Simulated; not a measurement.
# Screened interactions in TiO2 (1T sheet)

Aim: U, U′ and J for the Ti t2g shell of TiO2 (1T sheet).

Method: non-magnetic PBEsol, then constrained RPA, plane waves, PAW.

### 1. The structure

The cell holds 3 atoms: 1 Ti and 2 O. Cell: a = 2.958 Å, b = 2.958 Å, c = 28.557 Å, α = 90.0°, β = 90.0°, γ = 120.0°. Vacuum lies along c.

The structure was relaxed with PBEsol. The structure was generated from a model, not taken from a measurement. The runs that relaxed it are not among those shown. The program's search for lower electronic states was switched off, so nothing shows that the state found is the lowest. The default PAW set here is soft_2. Its files were made with PBE. The Coulomb interaction is cut off across the vacuum.

### 2. PBEsol bands and orbital weights

This step: DFT, PBEsol, plane waves, PAW.

Contents of input.yaml:

```yaml
crystal:
  lattice:
    - [0.0, 2.09137625, 2.09137625]
    - [2.09137625, -2.09137625, 0.0]
    - [16.48760825, 16.48760825, -16.48760825]
  atoms:
    - { symbol: Ti, position: [0.0, 0.0, 0.3217853089] }
    - { symbol: O, position: [0.3333333333, 0.6666666667, 0.3554250051] }
    - { symbol: O, position: [0.6666666667, 0.3333333333, 0.2881456128] }
  periodic: [true, true, false]
kpoints:
  mp_grid: { grid: [9, 9, 1] }
  band_path:
    path:
      - [0.0, 0.0, 0.0]
      - [0.5, 0.0, 0.0]
      - [0.33333333, 0.33333333, 0.0]
      - [0.0, 0.0, 0.0]
    npoints: 10
hamiltonian:
  xc: pbesol
scf:
  occupations: { method: gaussian, width: 0.08 }
  n_extra_bands: 19
  max_iter: 150
  lower_state_search: "off"
output:
  eigenvalues: true
  forces: true
  stress: true
  fatbands: true
  write_density: true
  write_potential: true
  elf: true
  volumetric_format: npy
```

Launch:

```console
$ dft run input.yaml --threads 8 --pin off --max-ram 14745MiB --backend cpu --events-out ev --progress --plain --runs-dir out
```

Numbers of over 12 decimals in the logs are rounded to 6 here.

Log:

```text
scf.n_extra_bands = 19 over 12 filled bands (N_el = 24.0): the run solves 31 bands
Engine: dft, aarch64-unknown-linux-gnu
Pseudopotentials: kind: paw
Pseudopotential: Ti, paw, valence charge 12, recommended cutoff 420 eV (normal), Ti.paw
Pseudopotential: O, paw, valence charge 6, recommended cutoff 420 eV (normal), O.paw
Functional definition: PBEsol
  exchange = pbesol_x
  correlation = pbesol_c
Crystal: 3 atoms, lattice volume = 216.343 Å³
Basis set: ecut = 420 eV, 4151 PW (Γ), exchange–correlation on 40×40×384 points (8 copies of the dense FFT grid, shifted against one another)
Bands: 31, of which v1, the nominal top of the filled ones, is band 12 counted from 1 (11 counted from 0)
Symmetry: 12 space group operations
Space group: P-3m1 (ITA 164), of the structure as read, at distance tolerance 6.0e-5 Å
k-points: 12 of 81
Non-local potential: Ti, projectors of the file, l = 0: 3, l = 1: 2, l = 2: 3, l = 3: 1
Non-local potential: O, projectors of the file, l = 0: 2, l = 1: 2, l = 2: 1
PAW form: soft (Blöchl's): semilocal exchange-correlation on the pseudo side does not see the compensation charge
PAW frozen core: Ti, regenerated for the run's functional, and the local potential with it (the file was generated under x = pbe(κ = 0.804, μ = 0.219515), c = pbe(β = 0.066725))
PAW frozen core: O, regenerated for the run's functional, and the local potential with it (the file was generated under x = pbe(κ = 0.804, μ = 0.219515), c = pbe(β = 0.066725))
PAW one-centre angular grid: Ti, 590 points (default); XC on 64 Gauss nodes
PAW one-centre angular grid: O, 110 points (default); XC on 64 Gauss nodes
Initial density: superposition of atomic densities (neutral atoms: chi_scale 0, normalization atom), corrected by the library's trained network
Initial wavefunctions: pseudopotential atomic-orbital guess
Functional: x = pbesol(κ = 0.804, μ = 0.123457), c = pbesol(β = 0.046)
SCF iter   1: F=—  HF=-3599.432961 eV  |F-HF|=—  |Δ(HF+E_count)|=         —  Δρ=7.28e-3  dr2=9.94e-2  ethr=1.77e-3  ⟨swp⟩=9.8  Hψ=2548  notcnv=0  defer=81
preconditioner: auto → none  [insulator: Δε(μ)=2.640 eV  Ē_g=17.059 eV  σ=0.080 eV  W_gap=1.00  n_scr=16 (ndim 8)  ℏωp=10.1 eV  f_vac=0.826  D(μ)=0.00/eV (n_scr^D=0)  ε∞_Penn≈1.4]
SCF iter   2: F=—  HF=-3599.449481 eV  |F-HF|=—  |Δ(HF+E_count)|=   1.65e-2  Δρ=9.19e-3  dr2=1.95e-1  ethr=4.14e-4  ⟨swp⟩=3.4  Hψ=747  notcnv=0  defer=153
SCF iter   3: F=—  HF=-3599.414583 eV  |F-HF|=—  |Δ(HF+E_count)|=   3.49e-2  Δρ=2.28e-3  dr2=9.94e-3  ethr=4.14e-4  ⟨swp⟩=2.8  Hψ=371  notcnv=0  defer=153
SCF iter   4: F=—  HF=-3599.413296 eV  |F-HF|=—  |Δ(HF+E_count)|=   1.29e-3  Δρ=4.67e-4  dr2=3.74e-4  ethr=4.14e-5  ⟨swp⟩=3.4  Hψ=490  notcnv=0  defer=153
SCF iter   5: F=—  HF=-3599.413271 eV  |F-HF|=—  |Δ(HF+E_count)|=   2.57e-5  Δρ=2.37e-4  dr2=1.03e-4  ethr=1.56e-6  ⟨swp⟩=3.2  Hψ=486  notcnv=0  defer=153
SCF iter   6: F=—  HF=-3599.413260 eV  |F-HF|=—  |Δ(HF+E_count)|=   1.07e-5  Δρ=1.15e-4  dr2=2.39e-5  ethr=4.30e-7  ⟨swp⟩=2.3  Hψ=314  notcnv=0  defer=153
SCF iter   7: F=—  HF=-3599.413334 eV  |F-HF|=—  |Δ(HF+E_count)|=   7.46e-5  Δρ=1.86e-5  dr2=7.37e-7  ethr=9.95e-8  ⟨swp⟩=2.4  Hψ=525  notcnv=0  defer=154
SCF iter   8: F=-3599.413335 eV  HF=-3599.413335 eV  |F-HF|=1.59e-9  |Δ(HF+E_count)|=   2.54e-8  Δρ=1.54e-6  dr2=3.43e-9  ethr=4.17e-10  ⟨swp⟩=30.1  Hψ=5066  notcnv=0
SCF 1 converged in 8 iterations: F = -3599.413335 eV  dr2 = 3.43e-9
  greatest PAW one-centre occupation: 0.999 electrons in one spin orbital (limit 2), on the Ti atom at site 0 (counted from 0), in its partial waves of l = 0
NSCF: frozen V_eff on 31 k-points
WARN: The output density's exchange-correlation potential varies sharply where the density is thin. Do not read a vacuum level from v_tot or v_xc, or from such a field of the output density. On a cell that repeats whose density bears no net charge and no dipole along the vacuum's axis use v_es (v_loc + v_h of the components); under efield.dipole_correction with no amplitude use v_es + v_field, which holds any externa [...]
SCF converged after 8 iterations
Free energy (F): -3599.413335 eV
Harris-Foulkes:  -3599.413335 eV  (|F-HF|=1.59e-9)
Internal energy: -3599.413335 eV  (E = F + TS)
E sigma→0 (E₀):  -3599.413335 eV
Fermi energy:    -6.980847 eV
--- Per-component energies (eV) ---
  E_band       = -597.918465
  E_kinetic    = 622.357873
  E_local      = -44112.096863  (includes V_loc(G=0)·N_el)
  E_nonlocal   = 100.308495
  E_hartree    = 21669.475264
  E_xc         = -243.530972
  E_vxc        = -309.929142  (∫ρ·V_xc dr)
  E_paw        = -1324.356239  (= ΣΔE_a)
  E_vpaw       = -237.517224  (= ΣTr[D̂ρ^β])
  E_aug_tail   = 0.005116  (compensation charges beyond the density's cutoff)
  E_ewald      = 19688.214032
  E_core_change = 0.209960  (= ΣΔE_core)
  E_smearing   = -0.000000  (= −TS)
  E_closure    = 0.000000  (closes the sum)
  Σ components = -3599.413335   (vs F -3599.413335, Δ=0.00e0)
--- Forces (eV/Å), atoms counted from 1 ---
  atom   1  Ti     0.00000000     0.00000000     0.00000000
  atom   2  O     -0.00019731    -0.00019731     0.00019731
  atom   3  O      0.00019731     0.00019731    -0.00019731
  max |Σ_I F_I| component: 9.24e-18 eV/Å
--- 2D stress c σ (N/m, compression-positive) ---
        0.003055      -0.001528       0.001528
       -0.001528       0.003055       0.001528
        0.001528       0.001528       0.003055
  P = ½ c Tr σ = 0.0046 N/m
--- Band table (eV; the first three rows and the last of 12) ---
  k-point 0: bands = [... 8 lower, -12.0776, -9.0476, -8.5117, -8.5117, -5.5691, -5.5691, -3.7659, -1.1845 (-1.1845°), ... 15 higher]
  k-point 1: bands = [... 8 lower, -11.9453, -9.1594, -8.7836, -8.7589, -5.4063, -5.2732, -3.8155, -1.6098 (-1.6098°), ... 15 higher]
  k-point 2: bands = [... 8 lower, -11.5184, -10.2719, -9.2637, -8.4145, -5.2051, -4.7633, -3.9862, -2.1304, ... 15 higher]
  k-point 11: bands = [... 8 lower, -11.1872, -9.8375, -9.8375, -9.4378, -5.3325, -4.2192, -4.2192, -1.7609, ... 15 higher]
  ° read free of the cell's end (the report's vacuum.weakly_bound_levels)
```

Elapsed: 2.7 s, on 8 threads of Arm Neoverse V2, shared host; peak memory 0.61 GiB; 19 s of CPU time.

Numbers from this step:

```yaml
filled_bands: 12
gap: 2.793 eV
valence_top_at: k = (0.133, 0.133, 0.000)
conduction_bottom_at: Γ
least_direct_gap: 2.943 eV
```

The gap is indirect, with the least direct gap 0.15 eV higher.

The electronic bands at the labelled points (eV, zero at the Fermi level):

| point | band 9 | band 10 | band 11 | band 12 | band 13 | band 14 | band 15 | band 16 |
| --- | --- | --- | --- | --- | --- | --- | --- | --- |
| Γ | -5.10 | -2.07 | -1.53 | -1.53 | 1.41 | 1.41 | 3.21 | 5.80 |
| halfway | -4.45 | -3.49 | -2.38 | -1.41 | 1.81 | 2.32 | 2.93 | 4.80 |
| M | -3.98 | -3.14 | -2.57 | -2.05 | 1.66 | 2.52 | 2.61 | 5.29 |
| halfway | -3.41 | -3.36 | -2.91 | -2.14 | 1.75 | 2.60 | 2.67 | 5.28 |
| K | -4.21 | -2.86 | -2.86 | -2.46 | 1.65 | 2.76 | 2.76 | 5.22 |
| halfway | -4.30 | -3.35 | -2.91 | -1.39 | 2.14 | 2.27 | 2.81 | 4.97 |
| Γ | -5.10 | -2.07 | -1.53 | -1.53 | 1.41 | 1.41 | 3.21 | 5.80 |

Of the projections kept (Ti 3d, O 2p), the largest for each band there; the rest of the weight can lie on other orbitals:

| point | band 9 | band 10 | band 11 | band 12 | band 13 | band 14 | band 15 | band 16 |
| --- | --- | --- | --- | --- | --- | --- | --- | --- |
| Γ | O 2p 0.60 | O 2p 0.98 | O 2p 0.99 | O 2p 0.99 | Ti 3d 0.99 | Ti 3d 0.99 | Ti 3d 0.64 | Ti 3d 0.60 |
| M | O 2p 0.94 | O 2p 0.73 | O 2p 0.97 | O 2p 0.98 | Ti 3d 0.81 | Ti 3d 1.00 | Ti 3d 0.82 | Ti 3d 0.65 |
| K | O 2p 0.86 | O 2p 0.78 | O 2p 0.78 | O 2p 0.97 | Ti 3d 0.99 | Ti 3d 0.76 | Ti 3d 0.76 | Ti 3d 0.66 |
| Γ | O 2p 0.60 | O 2p 0.98 | O 2p 0.99 | O 2p 0.99 | Ti 3d 0.99 | Ti 3d 0.99 | Ti 3d 0.64 | Ti 3d 0.60 |

ELF in the ca plane at fractional y = 0.333, with atoms of O within 0.2 Å of it. It is the smooth field of the valence electrons, not physical close to the nuclei.

Ten even steps from '0' (0.00) to '9' (0.83), each cell a mean:
```
00000000000000000258997311331000000000000000
00000000000000001479979720000000000000000000
00000000000000001489748830000000000000000000
00000000000000001379989621100000000000000000
00000000000000000147885211342100000000000000
00000000000000000012331113675200000000000000
00000000000000000000000223786310000000000000
00000000000000000013431112675200000000000000
```
Columns run along c (16.0 Å, from fractional 0.02 to 0.59 of the cell), rows up along a (3.0 Å). Atoms in or near the plane, at fractional coordinates: O at (0.29, 0.67).

Valence density in the ca plane at fractional y = 0.333, with atoms of O within 0.2 Å of it. It is the smooth field of the valence electrons, not physical close to the nuclei.

Ten steps, logarithmic in the rise over the least value, from '0' (0.0 e/Å³) to '9' (7.0 e/Å³), each cell a mean:
```
00000000000000000013565433221000000000000000
00000000000000000026897532110000000000000000
00000000000000000136998532110000000000000000
00000000000000000025887532110000000000000000
00000000000000000013555433321000000000000000
00000000000000000001233444432100000000000000
00000000000000000001123455542100000000000000
00000000000000000001333444432100000000000000
```
Columns run along c (16.0 Å, from fractional 0.02 to 0.59 of the cell), rows up along a (3.0 Å). Atoms in or near the plane, at fractional coordinates: O at (0.29, 0.67).

### 3. Constrained RPA: Ti t2g, bands c1 to c3, 6×6×1 mesh, medium accuracy

Constrained RPA screens the interaction with every transition except those inside the target bands, which a later many-body model would treat itself.

This step: constrained RPA on PBEsol, plane waves, PAW.

input.yaml, the sections that differ from step 2:

```yaml
kpoints:
  mp_grid: { grid: [9, 9, 1] }
output:
  crpa:
    kmesh: [6, 6, 1]
    target_bands: [c1, c3]
    projections: [{ species: Ti, l: d, shell: 3, orbitals: [dxz, dyz, dxy] }]
  local_orbitals:
    kmesh: [12, 12, 1]
    orbitals: [{ species: Ti, l: d, shell: 3, orbitals: [dxz, dyz, dxy] }]
    window: { bands: [c1, c3] }
    seedname: lo
# crystal, hamiltonian, scf: as in step 2
```

Log:

```text
[...]
Crystal: 3 atoms, lattice volume = 216.343 Å³
Basis set: ecut = 420 eV, 4151 PW (Γ)
Bands: 31, of which v1, the nominal top of the filled ones, is band 12 counted from 1 (11 counted from 0)
Symmetry: 12 space group operations
[...]
k-points: 12 of 81
[...]
SCF iter   1: F=—  HF=-3599.433055 eV  |F-HF|=—  |Δ(HF+E_count)|=         —  Δρ=7.28e-3  dr2=9.94e-2  ethr=1.77e-3  ⟨swp⟩=9.8  Hψ=2548  notcnv=0  defer=82
[...]
SCF iter   8: F=-3599.413444 eV  HF=-3599.413444 eV  |F-HF|=9.60e-10  |Δ(HF+E_count)|=   1.18e-7  Δρ=1.48e-6  dr2=2.92e-9  ethr=4.17e-10  ⟨swp⟩=20.8  Hψ=3612  notcnv=0
SCF 1 converged in 8 iterations: F = -3599.413444 eV  dr2 = 2.92e-9
[...]
NSCF: frozen V_eff on 22 k-points
[...]
cRPA screening: q 1/36
cRPA screening: q 2/36
cRPA screening: q 8/36 (q-point 3)
cRPA screening: q 14/36 (q-point 4)
cRPA screening: q 17/36 (q-point 8)
cRPA screening: q 23/36 (q-point 9)
cRPA screening: q 35/36 (q-point 15)
SCF converged after 8 iterations
Free energy (F): -3599.413444 eV
[...]
Internal energy: -3599.413444 eV  (E = F + TS)
E sigma→0 (E₀):  -3599.413444 eV
Fermi energy:    -6.980776 eV
[...]
--- Band table (eV; the first three rows and the last of 12) ---
  k-point 0: bands = [... 8 lower, -12.0775, -9.0475, -8.5116, -8.5116, -5.5690, -5.5690, -3.7659, -1.1845 (-1.1845°), ... 15 higher]
  k-point 1: bands = [... 8 lower, -11.9453, -9.1593, -8.7835, -8.7589, -5.4062, -5.2732, -3.8154, -1.6096 (-1.6096°), ... 15 higher]
  k-point 2: bands = [... 8 lower, -11.5183, -10.2719, -9.2636, -8.4145, -5.2051, -4.7632, -3.9861, -2.1302, ... 15 higher]
  k-point 11: bands = [... 8 lower, -11.1872, -9.8375, -9.8375, -9.4377, -5.3324, -4.2192, -4.2192, -1.7609, ... 15 higher]
  ° read free of the cell's end (the report's vacuum.weakly_bound_levels)
  °? not known for the slab's own: over its row's bound_up_to_ev there, or no deeper under its free states than its continued_xc_part_ev in size
--- cRPA (band scheme, projected local orbitals): target bands 13..15 (1-based), 3 Wannier function(s), 6×6×1 mesh, 30 bands' worth read of 35 solved, ecut_chi 136.0 eV, v(q+G=0) probe_charge, pair densities all_electron ---
  bands read: the sum over 30 bands ends inside a degenerate multiplet in 2 slots, whose members it reads at an even weight; the widest, k=14: bands 30 to 31 (counted from 1) at 1/2 each
  χ-basis size per q: N_G = 763..798
  window electrons = 0.0000, filled by tetrahedron_uncorrected; constrained ε̄⁻¹(q = 0, 0) head = 0.669755; min gauge Gram eig = 0.6279
  Kanamori averages over each shell's own Wannier functions (sites counted from 0, functions from 1):
    Site 0, 3D, 3 of 5 d orbitals (Wannier functions 1, 2, 3; wannier90's mr 2, 3, 5):
      screened: U = 4.4501 eV, U' = 3.6043 eV, J = 0.4125 eV
      screened, to within: U = 1.1e-2 eV, U' = 1.1e-2 eV, J = 6.1e-4 eV
      bare: V = 15.7057 eV, V' = 14.5456 eV, J = 0.5504 eV
  Hermiticity witness max|P − P†| over intra, direct and exchange elements: 1.78e-15 eV (screened), 4.10e-17 eV (bare)
  Reality witness max|Im| over intra, direct and exchange elements: 7.57e-17 eV (screened), 4.86e-17 eV (bare)
```

Elapsed: 24 s, on 8 threads; peak memory 1.9 GiB.

This step gave:

| Item | Value |
| --- | --- |
| U | 4.450 eV |
| U prime (inter-orbital) | 3.604 eV |
| J | 0.4125 eV |
| bare V | 15.71 eV |
| bare J | 0.5504 eV |
| stated bound on U | 0.01008 eV |
| U over bare V | 0.2833 |
| electrons in the window | 0 |
| head of the constrained inverse dielectric matrix | 0.6698 |
| least eigenvalue of the projection's overlap | 0.6279 |
| target functions | 3 |
| bands in the sums | 30 |
| r.m.s. miss of the model bands | 1.35e-4 eV |
| width of the target bands | 1.803 eV |
| weight of the projected orbitals in the window | 0.8326 |

On the Ti t2g shell, screening brings the on-site interaction from 15.7 eV down to U = 4.45 eV.

Kanamori averages over each shell's functions. Crpa shells, by row:

| site | element | shell | orbitals | U (eV) | U' (eV) | J (eV) | bare V (eV) | bare V' (eV) | bare J (eV) | bound on U (eV) |
| --- | --- | --- | --- | --- | --- | --- | --- | --- | --- | --- |
| 1 | Ti | 3D | 3 | 4.45 | 3.604 | 0.4125 | 15.71 | 14.55 | 0.5504 | 0.01009 |

Density-density elements U_iijj, eV. U matrix, by row:

| orbital | Ti1 dxz | Ti1 dyz | Ti1 dxy |
| --- | --- | --- | --- |
| Ti1 dxz | 4.45 | 3.604 | 3.604 |
| Ti1 dyz | 3.604 | 4.45 | 3.604 |
| Ti1 dxy | 3.604 | 3.604 | 4.45 |

Exchange elements U_ijji, eV. J matrix, by row:

| orbital | Ti1 dxz | Ti1 dyz | Ti1 dxy |
| --- | --- | --- | --- |
| Ti1 dxz | - | 0.412 | 0.412 |
| Ti1 dyz | 0.412 | - | 0.412 |
| Ti1 dxy | 0.412 | 0.412 | - |

Projected local orbitals of the target window. Electronic bands along the path, in eV, zero at the Fermi level; # counts the bands kept:

| point | #1 | #2 | #3 |
| --- | --- | --- | --- |
| Γ | 1.41 | 1.41 | 3.21 |
| halfway | 1.81 | 2.32 | 2.93 |
| M | 1.66 | 2.52 | 2.61 |
| halfway | 1.75 | 2.60 | 2.67 |
| K | 1.65 | 2.76 | 2.76 |
| halfway | 2.14 | 2.27 | 2.81 |
| Γ | 1.41 | 1.41 | 3.21 |

The same for Kohn-Sham, solved directly:

| point | #1 | #2 | #3 |
| --- | --- | --- | --- |
| Γ | 1.41 | 1.41 | 3.21 |
| M | 1.66 | 2.52 | 2.61 |
| K | 1.65 | 2.76 | 2.76 |
| Γ | 1.41 | 1.41 | 3.21 |

The first set of electronic bands as a text plot (rows in eV, shown from 1.4 to 2.6 only):

```
    2.6 |                   **    **           ***
    2.5 |             ************
    2.5 |                                         **
    2.4 |           **
    2.4 |
    2.3 |         **
    2.3 |                                           **
    2.2 |
    2.2 |
    2.1 |       **                                ****
    2.1 |
    2.0 |                                      ***    ***
    2.0 |
    1.9 |
    1.9 |     **                                         **
    1.8 |           ****                     **          **
    1.8 |         **
    1.7 |       **      **      *****
    1.7 |                 **  **     ***   **              **
    1.6 |   ****            **          ***                **
    1.6 |
    1.5 |   **
    1.5 | **                                                 ***
    1.4 |***                                                    *
         Γ                   M           K                      Γ
```

Onsite levels, by row:

| orbital | level less Fermi level (eV) |
| --- | --- |
| Ti1 dxz | 2.336 |
| Ti1 dyz | 2.336 |
| Ti1 dxy | 2.336 |

Largest distinct elements between sites. Hoppings, by row:

| from | to | cell | distance (Å) | t (eV) |
| --- | --- | --- | --- | --- |
| Ti1 dxz | Ti1 dxz | -1 -1 0 | 2.958 | -0.1461 |
| Ti1 dxy | Ti1 dyz | -1 -1 0 | 2.958 | -0.1417 |
| Ti1 dyz | Ti1 dxy | -1 0 0 | 2.958 | -0.0823 |
| Ti1 dxy | Ti1 dxy | 0 -2 0 | 5.915 | -0.0673 |
| Ti1 dxy | Ti1 dxy | 1 0 0 | 2.958 | 0.0449 |
| Ti1 dxz | Ti1 dyz | 2 1 0 | 5.123 | -0.0172 |
| Ti1 dyz | Ti1 dyz | 2 1 0 | 5.123 | -0.015 |
| Ti1 dyz | Ti1 dxy | 0 2 0 | 5.915 | -0.007 |
| Ti1 dxz | Ti1 dxy | 1 -1 0 | 5.123 | 0.0063 |
| Ti1 dxy | Ti1 dyz | 2 2 0 | 5.915 | 0.0044 |
| Ti1 dxy | Ti1 dxy | 0 3 0 | 8.873 | -0.004 |
| Ti1 dxy | Ti1 dxz | 3 2 0 | 7.825 | -0.0039 |

(Continued in part 2 of 3.)

[Paths, hosts, dates, memory and timing lines, banners, echoed tables and standing remarks are left out of the program output.]

[Logs are printed without paths, hosts, clocks, repeated set-up lines and the standing remarks that a program may print on its own settings, such as how far it seeks lower states.]

[Runs of the session that timed out or met a known fault of the program may be left out.]

[Hosts, paths, dates, database ids (printed as entryN), source tags and the programs' standing remarks are cut or masked in the printed files.]
